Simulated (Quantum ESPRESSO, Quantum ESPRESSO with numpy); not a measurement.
# Carriers in CdPbS2 (invented, CuAu-ordered zincblende type), part 7 of 7

Wanted: the gap, valleys, effective masses and constant-relaxation-time transport of CdPbS2 (invented, CuAu-ordered zincblende type).

Quantum ESPRESSO 7.5; DFT PBEsol, scalar-relativistic, plane waves, GBRV ultrasoft pseudopotentials.

So far. Step 6 (Bands along a path): On this path the gap is indirect, 1.03 eV, with the valence top at A and the conduction bottom at R. The least direct gap is 1.29 eV. Step 7 (Curvature at the band edges): The refined gap is 1.034 eV, within a few meV of the value on the ground-state mesh. Spin–orbit coupling is left out, and with these heavy atoms it can move the edges and change the masses.

## (8) Transport from the interpolated bands

Boltzmann transport with one relaxation time: doping only moves the chemical potential, and τ drops out of the Seebeck and Hall coefficients.

This step: DFT PBEsol, scalar-relativistic, plane waves, GBRV ultrasoft pseudopotentials (Quantum ESPRESSO with numpy post-processing).

This step gave:

```yaml
hole_density_of_states_mass_at_300_k: 0.853 m_e, all valleys
electron_density_of_states_mass_at_300_k: 0.612 m_e, all valleys; rough where light
gap_used: 1.034 eV
```

Rigid bands, constant relaxation time; rows that the mesh does not resolve are left out; y agrees with x. Transport, by row, the first 40 of 48 rows:

| T (K) | doping (cm^-3, + holes) | mu - E_VBM (eV) | S x (uV/K) | S z (uV/K) | sigma/tau x (1/(Ω m s)) | sigma/tau z (1/(Ω m s)) | kappa_e/tau x (W/(m K s)) | kappa_e/tau z (W/(m K s)) | S² sigma/tau x (W/(m K² s)) | S² sigma/tau z (W/(m K² s)) | R_H, B along z (cm³/C) | Lorenz number (1e-8 V²/K²) | conductivity mass (m_e) | minority/majority carriers | mean S with tau ~ 1/DOS (uV/K) |
| --- | --- | --- | --- | --- | --- | --- | --- | --- | --- | --- | --- | --- | --- | --- | --- |
| 300 | -1.00e21 | 1.357 | -41.3 | -41.5 | 5.08e19 | 6.77e19 | 3.58e14 | 4.79e14 | 8.67e10 | 1.17e11 | -0.00551 | 2.35 | 0.5 | 3.20e-25 | -19.3 |
| 300 | -3.00e20 | 1.221 | -79 | -79 | 1.73e19 | 2.31e19 | 1.22e14 | 1.63e14 | 1.08e11 | 1.44e11 | -0.0185 | 2.35 | 0.439 | 2.00e-22 | -27.2 |
| 300 | -1.00e20 | 1.143 | -112 | -112 | 6.35e18 | 8.47e18 | 4.78e13 | 6.39e13 | 7.97e10 | 1.06e11 | -0.0548 | 2.51 | 0.399 | 1.30e-20 | -32.3 |
| 300 | -3.00e19 | 1.078 | -167.8 | -167.7 | 2.01e18 | 2.69e18 | 1.42e13 | 1.90e13 | 5.66e10 | 7.55e10 | -0.18 | 2.36 | 0.378 | 5.10e-19 | -102.8 |
| 300 | -1.00e19 | 1.037 | -245.5 | -245.6 | 6.83e17 | 9.11e17 | 4.53e12 | 6.04e12 | 4.11e10 | 5.50e10 | -0.535 | 2.21 | 0.371 | 7.60e-18 | -184 |
| 300 | -3.00e18 | 1 | -343.1 | -343.3 | 2.06e17 | 2.75e17 | 1.33e12 | 1.77e12 | 2.43e10 | 3.24e10 | -1.78 | 2.14 | 0.369 | 1.00e-16 | -282 |
| 300 | -1.00e18 | 0.9707 | -436 | -436.2 | 6.89e16 | 9.19e16 | 4.39e11 | 5.85e11 | 1.31e10 | 1.75e10 | -5.33 | 2.12 | 0.368 | 9.80e-16 | -374.8 |
| 300 | -1.00e17 | 0.9105 | -633.6 | -633.8 | 6.90e15 | 9.20e15 | 4.37e10 | 5.83e10 | 2.77e9 | 3.70e9 | -53.3 | 2.11 | 0.368 | 1.00e-13 | -572.4 |
| 300 | 1.00e17 | 0.1366 | 673.7 | 674.1 | 2.61e15 | 4.80e15 | 1.59e10 | 3.08e10 | 1.18e9 | 2.18e9 | 62.3 | 2.09 | 0.845 | 1.00e-13 | 616.8 |
| 300 | 1.00e18 | 0.0767 | 475.7 | 476.2 | 2.60e16 | 4.79e16 | 1.59e11 | 3.09e11 | 5.90e9 | 1.09e10 | 6.23 | 2.09 | 0.845 | 9.90e-16 | 418.9 |
| 300 | 3.00e18 | 0.0474 | 382 | 382.6 | 7.81e16 | 1.44e17 | 4.81e11 | 9.32e11 | 1.14e10 | 2.10e10 | 2.08 | 2.11 | 0.846 | 1.10e-16 | 325.5 |
| 300 | 1.00e19 | 0.0132 | 281.6 | 282.4 | 2.59e17 | 4.76e17 | 1.63e12 | 3.17e12 | 2.05e10 | 3.80e10 | 0.623 | 2.15 | 0.85 | 8.50e-18 | 225.8 |
| 300 | 3.00e19 | -0.0236 | 196 | 197.9 | 7.68e17 | 1.41e18 | 5.09e12 | 1.00e13 | 2.95e10 | 5.51e10 | 0.207 | 2.29 | 0.862 | 6.80e-19 | 141.2 |
| 300 | 1.00e20 | -0.0802 | 122.5 | 129.8 | 2.44e18 | 4.49e18 | 1.89e13 | 3.79e13 | 3.67e10 | 7.57e10 | 0.0617 | 2.69 | 0.901 | 2.30e-20 | 61 |
| 300 | 3.00e20 | -0.1526 | 102.1 | 115 | 6.51e18 | 1.32e19 | 6.04e13 | 1.17e14 | 6.79e10 | 1.74e11 | 0.0192 | 3.03 | 0.969 | 4.60e-22 | 3.4 |
| 300 | 1.00e21 | -0.2313 | 103.5 | 93.9 | 1.87e19 | 4.03e19 | 1.46e14 | 2.82e14 | 2.01e11 | 3.56e11 | 0.00393 | 2.46 | 1.09 | 6.60e-24 | -15.4 |
| 600 | -1.00e21 | 1.345 | -80 | -80.1 | 4.94e19 | 6.59e19 | 6.50e14 | 8.69e14 | 3.16e11 | 4.23e11 | -0.00555 | 2.2 | 0.514 | 3.90e-13 | -36.7 |
| 600 | -3.00e20 | 1.198 | -139.6 | -139.7 | 1.66e19 | 2.22e19 | 2.19e14 | 2.92e14 | 3.24e11 | 4.34e11 | -0.0186 | 2.19 | 0.457 | 2.20e-11 | -60.4 |
| 600 | -1.00e20 | 1.105 | -202.3 | -202.4 | 5.92e18 | 7.91e18 | 8.18e13 | 1.09e14 | 2.43e11 | 3.24e11 | -0.0554 | 2.3 | 0.428 | 4.00e-10 | -102.8 |
| 600 | -3.00e19 | 1.025 | -286 | -286.1 | 1.84e18 | 2.46e18 | 2.59e13 | 3.46e13 | 1.51e11 | 2.01e11 | -0.184 | 2.35 | 0.413 | 6.30e-9 | -185.4 |
| 600 | -1.00e19 | 0.9623 | -373.5 | -373.5 | 6.22e17 | 8.30e17 | 8.77e12 | 1.17e13 | 8.67e10 | 1.16e11 | -0.55 | 2.35 | 0.408 | 6.40e-8 | -273.7 |
| 600 | -3.00e18 | 0.8977 | -474.5 | -474.6 | 1.87e17 | 2.50e17 | 2.64e12 | 3.53e12 | 4.22e10 | 5.63e10 | -1.83 | 2.35 | 0.406 | 7.40e-7 | -375.2 |
| 600 | -1.00e18 | 0.8403 | -568.4 | -568.4 | 6.25e16 | 8.35e16 | 8.82e11 | 1.18e12 | 2.02e10 | 2.70e10 | -5.49 | 2.35 | 0.405 | 6.80e-6 | -469.2 |
| 600 | -1.00e17 | 0.7209 | -765.9 | -765.7 | 6.26e15 | 8.36e15 | 9.28e10 | 1.27e11 | 3.67e9 | 4.90e9 | -54.8 | 2.49 | 0.405 | 6.80e-4 | -667 |
| 600 | 1.00e17 | 0.3438 | 832.4 | 837.1 | 2.22e15 | 4.22e15 | 5.36e10 | 9.00e10 | 1.54e9 | 2.96e9 | 56.5 | 3.79 | 0.976 | 6.80e-4 | 708.9 |
| 600 | 1.00e18 | 0.2247 | 638.5 | 642 | 2.21e16 | 4.21e16 | 4.09e11 | 7.30e11 | 9.02e9 | 1.74e10 | 5.71 | 2.99 | 0.978 | 6.80e-6 | 516.2 |
| 600 | 3.00e18 | 0.1675 | 544.5 | 548 | 6.63e16 | 1.26e17 | 1.22e12 | 2.18e12 | 1.97e10 | 3.79e10 | 1.9 | 2.98 | 0.979 | 7.50e-7 | 422 |
| 600 | 1.00e19 | 0.1041 | 443 | 446.3 | 2.20e17 | 4.20e17 | 4.06e12 | 7.24e12 | 4.32e10 | 8.36e10 | 0.568 | 2.98 | 0.983 | 6.60e-8 | 319.4 |
| 600 | 3.00e19 | 0.0441 | 354.3 | 357.5 | 6.53e17 | 1.25e18 | 1.21e13 | 2.14e13 | 8.20e10 | 1.60e11 | 0.187 | 2.97 | 0.993 | 6.90e-9 | 228.1 |
| 600 | 1.00e20 | -0.0276 | 269.4 | 271.3 | 2.10e18 | 4.06e18 | 3.86e13 | 6.74e13 | 1.53e11 | 2.99e11 | 0.054 | 2.92 | 1.02 | 5.20e-10 | 134.5 |
| 600 | 3.00e20 | -0.1026 | 213 | 209.8 | 5.86e18 | 1.16e19 | 1.00e14 | 1.71e14 | 2.66e11 | 5.08e11 | 0.016 | 2.66 | 1.09 | 4.00e-11 | 63.1 |
| 600 | 1.00e21 | -0.1952 | 164 | 149.3 | 1.74e19 | 3.43e19 | 2.33e14 | 3.93e14 | 4.69e11 | 7.64e11 | 0.00334 | 2.07 | 1.22 | 2.00e-12 | 19.6 |
| 900 | -1.00e21 | 1.325 | -113.1 | -113.2 | 4.72e19 | 6.31e19 | 8.61e14 | 1.15e15 | 6.04e11 | 8.09e11 | -0.00558 | 2.03 | 0.537 | 8.70e-9 | -53.3 |
| 900 | -3.00e20 | 1.162 | -186.7 | -186.8 | 1.57e19 | 2.10e19 | 2.88e14 | 3.85e14 | 5.48e11 | 7.33e11 | -0.0187 | 2.03 | 0.483 | 2.40e-7 | -98.5 |
| 900 | -1.00e20 | 1.05 | -264.2 | -264.3 | 5.50e18 | 7.34e18 | 1.03e14 | 1.38e14 | 3.84e11 | 5.13e11 | -0.056 | 2.09 | 0.461 | 3.00e-6 | -161.6 |
| 900 | -3.00e19 | 0.9454 | -359.1 | -359.1 | 1.69e18 | 2.25e18 | 3.22e13 | 4.31e13 | 2.17e11 | 2.91e11 | -0.186 | 2.13 | 0.451 | 3.90e-5 | -252.2 |
| 900 | -1.00e19 | 0.8567 | -450.6 | -450.5 | 5.66e17 | 7.56e17 | 1.10e13 | 1.48e13 | 1.15e11 | 1.54e11 | -0.559 | 2.17 | 0.448 | 3.70e-4 | -342.8 |
| 900 | -3.00e18 | 0.7623 | -550.9 | -550.1 | 1.71e17 | 2.29e17 | 3.87e12 | 5.47e12 | 5.20e10 | 6.92e10 | -1.85 | 2.57 | 0.446 | 0.0041 | -443.8 |
| 900 | -1.00e18 | 0.6792 | -626.1 | -618.8 | 5.95e16 | 7.98e16 | 2.81e12 | 4.61e12 | 2.33e10 | 3.06e10 | -5.26 | 5.71 | - | 0.035 | -527.3 |
| 900 | -1.00e17 | 0.5687 | -494.5 | -410 | 1.69e16 | 2.41e16 | 6.19e12 | 1.06e13 | 4.14e9 | 4.05e9 | -14.9 | 44.1 | - | 0.6 | -516 |

Mean of the diagonal. Table of Seebeck coefficient by p-type doping:

| p-type doping (cm^-3) | 300 K (μV/K) | 600 K (μV/K) | 900 K (μV/K) |
| --- | --- | --- | --- |
| 1.0e17 | 674 | 834 | -179 |
| 1.0e18 | 476 | 640 | 596 |
| 3.0e18 | 382 | 546 | 634 |
| 1.0e19 | 282 | 444 | 549 |
| 3.0e19 | 197 | 355 | 457 |
| 1.0e20 | 125 | 270 | 360 |
| 3.0e20 | 106 | 212 | 278 |
| 1.0e21 | 100 | 159 | 196 |

Density of states against energy, zero at the valence-band maximum; read off at these points:

```
energy (eV)  density of states (states/eV/cell)
      -1.50                                1.22
      -1.40                               0.739
      -1.30                               0.412
      -1.20                               0.260
      -1.10                               0.379
      -1.00                               0.522
      -0.90                               0.815
      -0.80                                1.26
      -0.70                                1.63
      -0.60                                2.27
      -0.50                                2.94
      -0.42                                5.01
      -0.40                                4.69
      -0.30                                3.77
      -0.20                               0.652
      -0.10                               0.202
       0.00                                0.02
       0.10                                   0
       0.20                                   0
       0.30                                   0
       0.40                                   0
       0.50                                   0
       0.60                                   0
       0.70                                   0
       0.80                                   0
       0.90                                   0
       1.00                                   0
       1.10                               0.102
       1.20                               0.366
       1.30                               0.666
       1.40                               0.891
       1.50                                1.15
       1.60                                1.62
       1.70                                1.98
       1.80                                2.33
       1.90                                3.28
       2.00                                3.53
       2.10                                4.55
       2.20                                2.87
       2.30                                1.76
       2.40                                1.68
       2.50                                1.70
```

The hot, lightly doped rows show conduction by both carriers. Its onset is set by the gap, which a semilocal level does not get right.

Settings: bands on 14×14×10 points, 1391 star functions (5 a point), sums on 81×81×55; no shift of the gap.

The thermal density-of-states mass of electrons, 0.61 mₑ, agrees with 0.59 mₑ from the curvature and the valley count.

## (9) Summary of results

| Item | Value |
| --- | --- |
| gap | 1.034 eV, indirect |
| valence-band maximum | A |
| conduction-band minimum | R |
| electron masses (mₑ) | 0.276, 0.291, 0.636 |
| electron valleys | 2 |
| hole masses (mₑ) | 0.537, 1.01, 1.01 |
| Seebeck coefficient at 300 K, n-type 1e19 cm⁻³ (x, y, z) | -246, -246, -246 µV/K |
| Seebeck coefficient at 300 K, p-type 1e19 cm⁻³ (x, y, z) | 282, 282, 282 µV/K |

CdPbS2 (invented, CuAu-ordered zincblende type) has an indirect gap of 1.03 eV at this level, from A to R, with conductivity masses of 0.35 mₑ (from the curvature) for electrons and 0.78 mₑ for holes. The conduction valley is anisotropic: its heaviest mass is 2.3 times its lightest. A second conduction valley lies only 0.104 eV higher and fills at high doping or temperature. At 1e20 cm⁻³ and 300 K the power factor over τ is larger for electrons, by a factor of 1.8; equal relaxation times are assumed, which favours heavy bands. At low doping and high temperature, carriers excited across this gap cut the Seebeck coefficient and raise the Lorenz number. Between 1e17 and 1e18 cm⁻³ the Seebeck coefficient of holes falls by 198 µV/K, the (k/e) ln 10 = 198 µV/K a decade of a non-degenerate gas. Semilocal functionals usually give gaps that are too small, and light masses that are too light along with them. Spin–orbit coupling is left out, which can shift and split bands of the heavier elements. The structure was built on a prototype and is not known to exist; its stability against other structures was not tested.

Wall times in the study that this comes from, which may hold more runs than are used here (Quantum ESPRESSO's pw.x, PBEsol, CdPbS2, 4 atoms, cutoff 40 Ry), all on 4 MPI ranks of Arm Neoverse V1, shared host:

| run | k-mesh | dense mesh | runs | wall time |
| --- | --- | --- | --- | --- |
| SCF | 4×4×4 | – | 1 | 8.7 s |
| cell relaxation | 10×10×6 | – | 1 | 9.4 min |
| SCF | 10×10×6 | – | 1 | 62 s |
| states at fixed density | 14×14×10 | 14×14×10 | 1 | 3.2 min |
| bands at fixed density | – | – | 2 | 57 s to 3.4 min each |

Each time is that of one step. Some steps read the files of earlier runs, which need not all be listed here.

[Launcher and loader lines and one remark on files are left out of these logs.]

[Logs are printed without paths, hosts, clocks, repeated set-up lines and the standing remarks that a program may print on its own settings, such as how far it seeks lower states.]

[Hosts, paths, dates, database ids (printed as entryN), source tags and the programs' standing remarks are cut or masked in the printed files.]
